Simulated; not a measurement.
Records of electronic-structure calculations.

**SnPb (model cell, started as NiAs type): relaxing the cell for a phonon run**

It takes space group P6_3/mmc (No. 194, hexagonal). Conventional cell: a = 4.106 Å, b = 4.106 Å, c = 8.024 Å, α = 90.00°, β = 90.00°, γ = 120.00°. Nearest to Pb lie 6 Sn at 3.11 Å. Nearest to Sn lie 6 Pb at 3.11 Å. Farther neighbours are not listed.

```yaml
method: DFT LDA, scalar-relativistic, plane waves, PAW; PAW set soft_1
program: unnamed code
settings_of_one_run: cutoff 420 eV, 12×12×6 k-mesh, Methfessel-Paxton occupations, smearing width 0.2 eV, PAW set soft 1
cost: 4 runs, 70 s in all on 4 threads of Arm Neoverse V1, shared host (the runs of this entry)
notes: The structure was built from a prototype and need not be the compound’s stable phase. Spin-orbit coupling is left out, which can matter for the heavy elements here. The PAW files were made for PBE and serve the other functionals too. The starting cell was built on a prototype and not taken from a measurement, so the phase need not exist.
space_group_after_relaxation_within_0p01_a: P6_3/mmc
lattice_constant_a: 4.106 Å
lattice_constant_b: 4.106 Å
lattice_constant_c: 8.024 Å
volume_per_atom: 29.3 Å³
```

The forces vanish by symmetry and the pressure is 0.009 GPa, within the tolerances set. The cell now holds 29.29 Å³/atom. The relaxation keeps the symmetry of its start, so it says nothing on stability against lower symmetry.

[Logs are printed without paths, hosts, clocks, repeated set-up lines and the standing remarks that a program may print on its own settings, such as how far it seeks lower states.]

[Hosts, paths, dates, database ids (printed as entryN), source tags and the programs' standing remarks are cut or masked in the printed files.]
